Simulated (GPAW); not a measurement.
# Pd L₃-edge XANES of Pd (Palladium, Fm-3m), part 2 of 3

Aim: the dependence of the Pd L₃ near-edge features of Pd (Palladium, Fm-3m) on volume.

GPAW 26.7.0; X-ray absorption from dipole matrix elements to empty bands, plane-wave PAW PBE.

So far. Step 2 (Ground state of the crystal): The mesh shows no gap, so the system is treated as a metal and the core electron is put at the Fermi level (neutral cell).

### Step 4. Spectrum with XCH, Pd atom 1

The holes are 5.5 Å apart. In GPAW the data set carries the hole's charge, so charge=0 means a charged cell and charge=-1 a neutral one. The excited electron is kept in the cell, where it fills the lowest empty states and screens the hole. After the field has converged, empty bands are computed with the density fixed and the dipole matrix elements are summed.

The absorber has 12 Pd at 2.75 Å (cuboctahedral, site symmetry m-3m).

Contents of xas.py:

```python
import numpy as np
from ase import Atoms
from ase.parallel import parprint, paropen
from gpaw import GPAW, PW, FermiDirac, Mixer, MixerDif, setup_paths
from gpaw.test import gen
setup_paths.insert(0, '.')
gen('Pd', name='fch2p', xcname='PBE', corehole=(2, 1, 1), write_xml=True)
from gpaw.mpi import world
world.barrier()

atoms = Atoms('Pd8',
    cell=[[0, 3.893, 3.893],
     [3.893, 0, 3.893],
     [3.893, 3.893, 0]],
    scaled_positions=[[0, 0, 0],
     [0, 0, 0.5],
     [0, 0.5, 0],
     [0.5, 0, 0],
     [0, 0.5, 0.5],
     [0.5, 0, 0.5],
     [0.5, 0.5, 0],
     [0.5, 0.5, 0.5]],
    pbc=True)
atoms.calc = calc = GPAW(legacy_gpaw=True, mode=PW(430, force_complex_dtype=True), xc='PBE', setups={0: 'fch2p'},
    kpts={'size': (5, 5, 5), 'gamma': True}, occupations=FermiDirac(0.1),
    charge=-1, mixer=Mixer(0.1, 5, 50), maxiter=150,
    convergence={'density': 0.0001, 'eigenstates': 1e-6}, txt='scf.txt')
energy = atoms.get_potential_energy() + calc.get_reference_energy()
ef = calc.get_fermi_level()
out = dict(energy=energy, fermi=ef, forces=atoms.get_forces().tolist())
parprint(f'all-electron energy {energy:.4f} eV, Fermi level {ef:.4f} eV')
ev = np.array([[calc.get_eigenvalues(k, s) for k in range(len(calc.get_ibz_k_points()))] for s in range(calc.get_number_of_spins())])
out['homo'], out['lumo'], out['counts'] = ev[ev < ef].max(), ev[ev > ef].min(), sorted(set((ev < ef).sum((0, 2)).tolist()))
out['filled'] = (ev[:, 0] < ef).sum(1).tolist()

from ase.units import Ha
from gpaw.xas import dipole_matrix_elements
nb = int(calc.get_number_of_electrons() / 2) + 113
top, nb = nb, nb + 8 + nb // 12
nscf = calc.fixed_density(kpts={'size': (7, 7, 7), 'gamma': True}, nbands=nb,
    convergence={'bands': top, 'eigenstates': 5e-3}, maxiter=60, txt='nscf.txt')
cell = atoms.cell.array
ops = [cell.T @ U.T @ np.linalg.inv(cell.T) for U in nscf.wfs.kd.symmetry.op_scc]
E = np.arange(-6, 34, 0.1)
fwhm = np.interp(E, [4, 25], [2.25, 3.5])
Y, X, zero, highest = 0, 0, 1e9, 1e9
for spin in range(nscf.get_number_of_spins()):
    wfs = nscf.wfs
    mine = wfs.bd.get_slice()  # this rank's bands
    A = dipole_matrix_elements(wfs.setups[0])
    eps = np.zeros((wfs.kd.nibzkpts, nb))
    d = np.zeros((3, A.shape[1], wfs.kd.nibzkpts, nb), complex)
    for kpt in wfs.kpt_u:
        if kpt.s == spin and 0 in kpt.P_ani:
            eps[kpt.k, mine] = kpt.eps_n * Ha
            d[:, :, kpt.k, mine] = (kpt.weight * wfs.nspins / 2) ** 0.5 * np.inner(A, kpt.P_ani[0])
    world.sum(eps)
    world.sum(d)
    T = np.einsum('amkn,bmkn->abkn', d, d.conj()).real
    T = sum(np.einsum('ai,ijkn,bj->abkn', R, T, R) for R in ops) / len(ops)
    empty = eps > ef
    zero, highest = min(zero, eps[empty].min()), min(highest, eps[:, top - 1].min())
    lines = [(eps, T, empty)] if spin == 0 else lines + [(eps, T, empty)]
for eps, T, empty in lines:
    f = np.einsum('aakn->akn', T).reshape(3, -1)
    x = eps.ravel() - zero
    w = np.interp(x, E, fwhm) / 2.35482
    g = np.exp(-0.5 * ((E[:, None] - x) / w) ** 2) / (w * (2 * np.pi) ** 0.5)
    Y = Y + (f * empty.ravel()) @ g.T
    X = X + (f * ~empty.ravel()) @ g.T
out.update(E=E.round(2).tolist(), xas=Y.tolist(), xes=X.tolist(), zero=zero, valid=highest - zero, nk=len(eps), nb=nb)
for i in range(0, len(E), 10):
    parprint(f'{E[i]:7.2f}', *(f'{v:10.3e}' for v in Y[:, i]))
import json
with paropen('out.json', 'w') as f:
    json.dump(out, f)
```

The run is started by

```console
> OMP_NUM_THREADS=1 mpirun -n 4 gpaw python xas.py
```

Numbers of over 12 decimals in the logs are rounded to 6 here.

The log of the run:

```text
Input parameters:
  charge: -1
  convergence: {density: 0.0001,
                eigenstates: 1e-06}
  kpts: {gamma: True,
         size: (5, 5, 5)}
  maxiter: 150
  mixer: {backend: pulay,
          beta: 0.1,
          method: separate,
          nmaxold: 5,
          weight: 50}
  mode: {ecut: 430.0,
         force_complex_dtype: True,
         name: pw}
  occupations: {fixmagmom: False,
                name: fermi-dirac,
                width: 0.1}
  setups: {0: fch2p}
  xc: PBE

Initialize ...

[... PAW data sets ...]

Reference energy: -1094599.334298  # eV

Spin-paired calculation

[... convergence settings ...]
Symmetries present (total): 48
  [... symmetry matrices ...]

125 k-points: 5 x 5 x 5 Monkhorst-Pack grid
10 k-points in the irreducible part of the Brillouin zone
       k-points in crystal coordinates                weights
   0:     0.00000000    0.00000000    0.00000000          1/125
   1:     0.20000000    0.20000000    0.00000000          6/125
   2:     0.20000000    0.20000000    0.20000000          8/125
   3:     0.40000000    0.20000000   -0.20000000         24/125
   4:     0.40000000    0.20000000    0.20000000         12/125
   5:     0.40000000    0.40000000   -0.40000000         24/125
   6:     0.40000000    0.40000000   -0.20000000         12/125
   7:     0.40000000    0.40000000    0.00000000          6/125
   8:     0.40000000    0.40000000    0.20000000         24/125
   9:     0.40000000    0.40000000    0.40000000          8/125

Wave functions: Plane wave expansion
  Cutoff energy: 430.000 eV
  Number of coefficients (min, max): 2378, 2421
  Pulay-stress correction: 0.000000 eV/Ang^3 (de/decut=0.000000)
  Using FFTW library
  Wavefunction extrapolation:
    Improved wavefunction reuse through dual PAW basis

Occupation numbers: Fermi-Dirac:
  width: 0.1000  # eV

Eigensolver
   Davidson(niter=2)

Densities:
  Coarse grid: 27*27*27 grid
  Fine grid: 54*54*54 grid
  Total Charge: 0.000000

Density mixing:
  Method: separate
  Backend: pulay
  Linear mixing parameter: 0.1
  old densities: 5
  Width of damping distribution: 1.1
  Damping of long wavelength oscillations: 50

[... Hamiltonian set-up ...]
Number of atoms: 8
Number of atomic orbitals: 96
Number of bands in calculation: 82
Number of valence electrons: 129
Bands to converge: occupied

... initialized

Initializing position-dependent things.

Density initialized from atomic densities
Creating initial wave functions:
  82 bands from LCAO basis set

                   Pd
             Pd
              Pd

        Pd        Pd
            Pd
             Pd
       Pd

Atomic positions and initial magnetic moments

Positions:
   0 Pd     0.000000    0.000000    0.000000    ( 0.0000,  0.0000,  0.0000)
   1 Pd     1.946500    1.946500    0.000000    ( 0.0000,  0.0000,  0.0000)
   2 Pd     1.946500    0.000000    1.946500    ( 0.0000,  0.0000,  0.0000)
   3 Pd     0.000000    1.946500    1.946500    ( 0.0000,  0.0000,  0.0000)
   4 Pd     3.893000    1.946500    1.946500    ( 0.0000,  0.0000,  0.0000)
   5 Pd     1.946500    3.893000    1.946500    ( 0.0000,  0.0000,  0.0000)
   6 Pd     1.946500    1.946500    3.893000    ( 0.0000,  0.0000,  0.0000)
   7 Pd     3.893000    3.893000    3.893000    ( 0.0000,  0.0000,  0.0000)

Unit cell:
           periodic     x           y           z      points  spacing
  1. axis:    yes    0.000000    3.893000    3.893000    27     0.1665
  2. axis:    yes    3.893000    0.000000    3.893000    27     0.1665
  3. axis:    yes    3.893000    3.893000    0.000000    27     0.1665

  Lengths:   5.505533   5.505533   5.505533
  Angles:   60.000000  60.000000  60.000000

Effective grid spacing dv^(1/3) = 0.1817

iter:   1   -48.536769
iter:   2   -42.655706   -1.11  -1.17
iter:   3   -38.362573   -0.61  -1.28
iter:   4   -37.416402   -2.08  -1.87
iter:   5   -37.237998   -2.73  -1.91
iter:   6   -37.272849   -2.17  -1.90
iter:   7   -37.086644   -2.36  -2.18
iter:   8   -37.082482   -3.67  -2.83
iter:   9   -37.070723c  -3.88  -2.90
iter:  10   -37.068558c  -3.98  -3.15
iter:  11   -37.068565c  -5.47  -3.78
iter:  12   -37.068615c  -5.95  -3.88
iter:  13   -37.068758c  -5.79  -3.96
iter:  14   -37.068661c  -6.35c -4.18c

Converged after 14 iterations.

Dipole moment: (-0.000000, -0.000000, -0.000000) |e|*Ang

Energy contributions relative to reference atoms: (reference = -1094599.334298)

Kinetic:        +14.275145
Potential:      -45.684350
External:        +0.000000
XC:              -4.446592
Entropy (-ST):   -0.312679
Local:           -1.056524
SIC:             +0.000000
--------------------------
Free energy:    -37.225001
Extrapolated:   -37.068661

Showing only first 2 kpts
 Kpt  Band  Eigenvalues  Occupancy
  0    62      9.84016    0.09862
  0    63      9.84016    0.09861
  0    64      9.84016    0.09861
  0    65     10.37516    0.00049

  1    62      9.32774    1.79414
  1    63      9.36415    1.71653
  1    64      9.84089    0.09793
[...]
Fermi level: 9.54425

No gap
No difference between direct/indirect transitions

Forces in eV/Ang:
  0 Pd    0.00000   -0.00000   -0.00000
  1 Pd   -0.00000   -0.00000    0.00000
  2 Pd    0.00000    0.00000    0.00000
  3 Pd   -0.00000    0.00000    0.00000
  4 Pd   -0.00000    0.00000   -0.00000
  5 Pd    0.00000    0.00000   -0.00000
  6 Pd    0.00000   -0.00000    0.00000
  7 Pd    0.00000    0.00000    0.00000
Scalar-relativistic atomic PBE calculation for Pd (Palladium, Z=46)
Core hole in 2p state (2p occupation: 5.0)
600 radial gridpoints.
|------------------------------------------------|
|------------------------------------------------|
[... the atom generator's iteration count ...]

Energy contributions:
-------------------------
Kinetic:    +5104.733547
XC:          -139.207075
Potential:  -9890.189227
-------------------------
Total:      -4924.662755

state      eigenvalue         ekin         rmax
-----------------------------------------------
1s^2.0 :  -893.541365  1126.592124        0.021
2s^2.0 :  -133.509461   234.800723        0.116
2p^5.0 :  -120.694875   224.571727        0.093
3s^2.0 :   -24.829949    65.986655        0.338
3p^6.0 :   -20.490712    61.569267        0.329
3d^10.0:   -13.555828    56.339694        0.274
4s^2.0 :    -3.684806    16.509152        0.833
4p^6.0 :    -2.407708    13.751080        0.884
4d^10.0:    -0.579103     7.877858        1.033
5p^0.0 :    -0.227582     0.956925        3.117
5s^0.0 :    -0.403412     1.728698        2.414
-----------------------------------------------
(units: Bohr and Hartree)

Generating PAW setup
Kinetic energy of the core from tauc = 5061.977001596625
Cutoffs:
rc(s)=2.320
rc(p)=2.570
rc(d)=2.320
rc(vbar)=2.300
rc(comp)=2.250
rc(nct)=2.570

Kinetic energy of the core states: 4943.448485
Charge: 1.0
Core electrons: 29.0
Valence electrons: 16.0
Pseudo-core charge: 0.057546
Shape function alpha=1.975
Pseudo-electron charge 4.469354
state    eigenvalue         norm
--------------------------------
5s(0) :    -0.403412     1.034952
*s    :     0.596588
4p(6) :    -2.407708     0.083914
5p(0) :    -0.227582     1.007347
4d(10):    -0.579103     0.390832
*d    :     0.420897
--------------------------------

Diagonalizing with gridspacing h=0.050

state   all-electron     PAW
-------------------------------
5s:      -0.403412    -0.403707
4p:      -2.407708    -2.408045
4d:      -0.579103    -0.579859
*f:                   -0.016826
-------------------------------
all-electron energy -1094636.4030 eV, Fermi level 9.5442 eV
[...]
31.00  4.082e-06  4.082e-06  4.082e-06
  32.00  3.382e-06  3.382e-06  3.382e-06
  33.00  2.972e-06  2.972e-06  2.972e-06
```

The job ended after 83 s (4 MPI ranks of Arm Neoverse V1, shared host; peak memory 0.33 GiB).

The Pd L₃ spectrum, Pd atom 1, excited-electron core hole (neutral cell) (energy from the lowest empty level; intensity scaled to a mean of 1 over the first 20 eV):

| E (eV) | intensity |
| --- | --- |
| -2.0 | 0.01 |
| -1.5 | 0.02 |
| -1.0 | 0.06 |
| -0.5 | 0.15 |
| 0.0 | 0.29 |
| 0.5 | 0.45 |
| 1.0 | 0.61 |
| 1.5 | 0.72 |
| 2.0 | 0.77 |
| 2.5 | 0.78 |
| 3.0 | 0.77 |
| 3.5 | 0.75 |
| 4.0 | 0.73 |
| 4.5 | 0.69 |
| 5.0 | 0.66 |
| 5.5 | 0.65 |
| 6.0 | 0.68 |
| 6.5 | 0.75 |
| 7.0 | 0.86 |
| 7.5 | 0.95 |
| 8.0 | 1.00 |
| 8.5 | 1.00 |
| 9.0 | 0.99 |
| 9.5 | 1.01 |
| 10.0 | 1.07 |
| 10.5 | 1.17 |
| 11.0 | 1.26 |
| 11.5 | 1.33 |
| 12.0 | 1.37 |
| 12.5 | 1.39 |
| 13.0 | 1.39 |
| 13.5 | 1.39 |
| 14.0 | 1.38 |
| 14.5 | 1.37 |
| 15.0 | 1.35 |
| 15.5 | 1.32 |
| 16.0 | 1.28 |
| 16.5 | 1.22 |
| 17.0 | 1.15 |
| 17.5 | 1.07 |
| 18.0 | 0.99 |
| 18.5 | 0.94 |
| 19.0 | 0.94 |
| 19.5 | 0.99 |
| 20.0 | 1.07 |
| 20.5 | 1.16 |
| 21.0 | 1.22 |
| 21.5 | 1.23 |
| 22.0 | 1.18 |
| 22.5 | 1.09 |
| 23.0 | 0.98 |
| 23.5 | 0.89 |
| 24.0 | 0.84 |
| 24.5 | 0.85 |
| 25.0 | 0.92 |
| 25.5 | 1.04 |
| 26.0 | 1.18 |
| 26.5 | 1.31 |
| 27.0 | 1.42 |
| 27.5 | 1.50 |
| 28.0 | 1.53 |
| 28.5 | 1.52 |
| 29.0 | 1.48 |
| 29.5 | 1.42 |
| 30.0 | 1.33 |
| 30.5 | 1.23 |
| 31.0 | 1.12 |
| 31.5 | 1.02 |
| 32.0 | 0.93 |

Main maxima below 30 eV (height): 2.4 eV (0.78), 12.8 eV (1.39), 21.4 eV (1.23) and 28.2 eV (1.53). At an L edge the dipole rule selects empty d (and weakly s) states on the absorber, and this run shows no strong white line at the onset; the kept electron can fill the absorber's last d holes, so the method may weaken a line that a measurement shows.

The energy difference (zero at 3214 eV) isn't read as a photon energy: for so heavy an absorber the terms left out (core spin–orbit splitting, the hole's spin, the functional's error) amount to tens of eV or more.

### Step 5. Supercell without a hole, the energy reference

The cell changes for the next run, so it gets a reference energy of its own.

The cell differs from the one that the last finished run ended in (a 5.506 → 5.393 Å, b 5.506 → 5.393 Å, c 5.506 → 5.393 Å).

Contents of scf.py:

```python
import numpy as np
from ase import Atoms
from ase.parallel import parprint, paropen
from gpaw import GPAW, PW, FermiDirac, Mixer, MixerDif, setup_paths
from gpaw.test import gen
setup_paths.insert(0, '.')
gen('Pd', name='nch2p', xcname='PBE', corehole=(2, 1, 0), write_xml=True)
from gpaw.mpi import world
world.barrier()

atoms = Atoms('Pd8',
    cell=[[0, 3.81352872, 3.81352872],
     [3.81352872, 0, 3.81352872],
     [3.81352872, 3.81352872, 0]],
    scaled_positions=[[0, 0, 0],
     [0, 0, 0.5],
     [0, 0.5, 0],
     [0.5, 0, 0],
     [0, 0.5, 0.5],
     [0.5, 0, 0.5],
     [0.5, 0.5, 0],
     [0.5, 0.5, 0.5]],
    pbc=True)
atoms.calc = calc = GPAW(legacy_gpaw=True, mode=PW(430, force_complex_dtype=True), xc='PBE', setups={0: 'nch2p'},
    kpts={'size': (5, 5, 5), 'gamma': True}, occupations=FermiDirac(0.1),
    charge=0, mixer=Mixer(0.1, 5, 50), maxiter=150,
    convergence={'density': 0.0001, 'eigenstates': 1e-6}, txt='scf.txt')
energy = atoms.get_potential_energy() + calc.get_reference_energy()
ef = calc.get_fermi_level()
out = dict(energy=energy, fermi=ef, forces=atoms.get_forces().tolist())
parprint(f'all-electron energy {energy:.4f} eV, Fermi level {ef:.4f} eV')
ev = np.array([[calc.get_eigenvalues(k, s) for k in range(len(calc.get_ibz_k_points()))] for s in range(calc.get_number_of_spins())])
out['homo'], out['lumo'], out['counts'] = ev[ev < ef].max(), ev[ev > ef].min(), sorted(set((ev < ef).sum((0, 2)).tolist()))
out['filled'] = (ev[:, 0] < ef).sum(1).tolist()
import json
with paropen('out.json', 'w') as f:
    json.dump(out, f)
```

The run is started by

```console
> OMP_NUM_THREADS=1 mpirun -n 4 gpaw python scf.py
```

The log of the run:

```text
Input parameters:
  convergence: {density: 0.0001,
                eigenstates: 1e-06}
  kpts: {gamma: True,
         size: (5, 5, 5)}
  maxiter: 150
  mixer: {backend: pulay,
          beta: 0.1,
          method: separate,
          nmaxold: 5,
          weight: 50}
  mode: {ecut: 430.0,
         force_complex_dtype: True,
         name: pw}
  occupations: {fixmagmom: False,
                name: fermi-dirac,
[...]
*s    :     0.878158
4p(6) :    -1.881885     0.105728
5p(0) :    -0.011539     0.999334
4d(10):    -0.148717     0.494747
*d    :     0.851283
--------------------------------

Diagonalizing with gridspacing h=0.050

state   all-electron     PAW
-------------------------------
5s:      -0.121842    -0.122017
4p:      -1.881885    -1.882304
4d:      -0.148717    -0.149467
*f:                    0.071808
-------------------------------
all-electron energy -1097850.2125 eV, Fermi level 10.6191 eV
[key lines of the parts left out:]
Converged after 16 iterations.
Dipole moment: (-0.000000, -0.000000, -0.000000) |e|*Ang
Free energy:    -30.488079
Fermi level: 10.61908
```

Elapsed: 30 s, on 4 MPI ranks; peak memory 0.21 GiB; 2 min of CPU time.

Reference energy: -1097850.212 eV with the cores included.

### Step 6. Spectrum with XCH, Pd atom 1

Shorter bonds are expected to push antibonding states and scattering resonances up, and longer ones down; the cell is scaled to test that.

Changed against the first core-hole run: volume scale from 1 to 0.94.

xas.py, as its differences from that of step 4:

```diff
@@ -11,5 +11,5 @@
 atoms = Atoms('Pd8',
-    cell=[[0, 3.893, 3.893],
-     [3.893, 0, 3.893],
-     [3.893, 3.893, 0]],
+    cell=[[0, 3.81352872, 3.81352872],
+     [3.81352872, 0, 3.81352872],
+     [3.81352872, 3.81352872, 0]],
     scaled_positions=[[0, 0, 0],
@@ -37,3 +37,3 @@
 from gpaw.xas import dipole_matrix_elements
-nb = int(calc.get_number_of_electrons() / 2) + 113
+nb = int(calc.get_number_of_electrons() / 2) + 109
 top, nb = nb, nb + 8 + nb // 12
```

The run is started by

```console
> OMP_NUM_THREADS=1 mpirun -n 4 gpaw python xas.py
```

The log of the run:

```text
Input parameters:
  charge: -1
  convergence: {density: 0.0001,
                eigenstates: 1e-06}
  kpts: {gamma: True,
         size: (5, 5, 5)}
  maxiter: 150
  mixer: {backend: pulay,
          beta: 0.1,
          method: separate,
          nmaxold: 5,
          weight: 50}
  mode: {ecut: 430.0,
         force_complex_dtype: True,
         name: pw}
  occupations: {fixmagmom: False,
[...]
*d    :     0.420897
--------------------------------

Diagonalizing with gridspacing h=0.050

state   all-electron     PAW
-------------------------------
5s:      -0.403412    -0.403707
4p:      -2.407708    -2.408045
4d:      -0.579103    -0.579859
*f:                   -0.016826
-------------------------------
all-electron energy -1094635.5968 eV, Fermi level 10.6081 eV
[...]
32.00  3.970e-06  3.970e-06  3.970e-06
  33.00  3.268e-06  3.268e-06  3.268e-06
[key lines of the parts left out:]
Converged after 13 iterations.
Dipole moment: (-0.000000, -0.000000, -0.000000) |e|*Ang
Free energy:    -36.406440
Fermi level: 10.60814
```

Run time: 80 s. Hardware: 4 MPI ranks; peak memory 0.32 GiB.

| E (eV) | first run | this run |
| --- | --- | --- |
| -2.0 | 0.01 | 0.01 |
| -1.0 | 0.06 | 0.06 |
| 0.0 | 0.29 | 0.28 |
| 1.0 | 0.61 | 0.61 |
| 2.0 | 0.77 | 0.78 |
| 3.0 | 0.77 | 0.77 |
| 4.0 | 0.73 | 0.73 |
| 5.0 | 0.66 | 0.67 |
| 6.0 | 0.68 | 0.63 |
| 7.0 | 0.86 | 0.75 |
| 8.0 | 1.00 | 0.96 |
| 9.0 | 0.99 | 1.00 |
| 10.0 | 1.07 | 1.01 |
| 11.0 | 1.26 | 1.18 |
| 12.0 | 1.37 | 1.37 |
| 13.0 | 1.39 | 1.43 |
| 14.0 | 1.38 | 1.43 |
| 15.0 | 1.35 | 1.41 |
| 16.0 | 1.28 | 1.37 |
| 17.0 | 1.15 | 1.25 |
| 18.0 | 0.99 | 1.06 |
| 19.0 | 0.94 | 0.90 |
| 20.0 | 1.07 | 0.91 |
| 21.0 | 1.22 | 1.10 |
| 22.0 | 1.18 | 1.23 |
| 23.0 | 0.98 | 1.13 |
| 24.0 | 0.84 | 0.92 |
| 25.0 | 0.92 | 0.81 |
| 26.0 | 1.18 | 0.93 |
| 27.0 | 1.42 | 1.20 |
| 28.0 | 1.53 | 1.43 |
| 29.0 | 1.48 | 1.50 |
| 30.0 | 1.33 | 1.44 |
| 31.0 | 1.12 | 1.27 |
| 32.0 | 0.93 | 1.06 |

The scaled spectrum changes by 9 % r.m.s. The highest intensity below 24 eV goes from 12.8 eV (1.39) to 13.4 eV (1.43).

The photon energy of the zero moves by +0.18 eV.

### Step 7. Supercell without a hole, the energy reference

The cell changes for the next run, so it gets a reference energy of its own.

The cell differs from the one that the last finished run ended in (a 5.393 → 5.450 Å, b 5.393 → 5.450 Å, c 5.393 → 5.450 Å).

scf.py, as its differences from that of step 5:

```diff
@@ -11,5 +11,5 @@
 atoms = Atoms('Pd8',
-    cell=[[0, 3.81352872, 3.81352872],
-     [3.81352872, 0, 3.81352872],
-     [3.81352872, 3.81352872, 0]],
+    cell=[[0, 3.85367408, 3.85367408],
+     [3.85367408, 0, 3.85367408],
+     [3.85367408, 3.85367408, 0]],
     scaled_positions=[[0, 0, 0],
```

The run is started by

```console
> OMP_NUM_THREADS=1 mpirun -n 4 gpaw python scf.py
```

The log of the run:

```text
Input parameters:
  convergence: {density: 0.0001,
                eigenstates: 1e-06}
  kpts: {gamma: True,
         size: (5, 5, 5)}
  maxiter: 150
  mixer: {backend: pulay,
          beta: 0.1,
          method: separate,
          nmaxold: 5,
          weight: 50}
  mode: {ecut: 430.0,
         force_complex_dtype: True,
         name: pw}
  occupations: {fixmagmom: False,
                name: fermi-dirac,
[...]
*s    :     0.878158
4p(6) :    -1.881885     0.105728
5p(0) :    -0.011539     0.999334
4d(10):    -0.148717     0.494747
*d    :     0.851283
--------------------------------

Diagonalizing with gridspacing h=0.050

state   all-electron     PAW
-------------------------------
5s:      -0.121842    -0.122017
4p:      -1.881885    -1.882304
4d:      -0.148717    -0.149467
*f:                    0.071808
-------------------------------
all-electron energy -1097850.6054 eV, Fermi level 10.0679 eV
[key lines of the parts left out:]
Converged after 16 iterations.
Dipole moment: (-0.000000, -0.000000, -0.000000) |e|*Ang
Free energy:    -30.889733
Fermi level: 10.06793
```

Wall time 31 s (4 MPI ranks); peak memory 0.21 GiB; 2 min of CPU time.

Reference energy: -1097850.605 eV with the cores included.

[end of part 2 of 3]

[Banner, clock and machine lines of the logs are left out without a mark of their own.]

[Logs are printed without paths, hosts, clocks, repeated set-up lines and the standing remarks that a program may print on its own settings, such as how far it seeks lower states.]

[Hosts, paths, dates, database ids (printed as entryN), source tags and the programs' standing remarks are cut or masked in the printed files.]

[Lists of maxima count a maximum above −3 eV only where it reaches 4 % of the highest in the window and stands out from its surroundings by 2 % of it (1.5 % where it reaches 55 %); shoulders and weaker maxima are passed over, and of the rest the first, up to two pre-edge ones and the few strongest are named.]
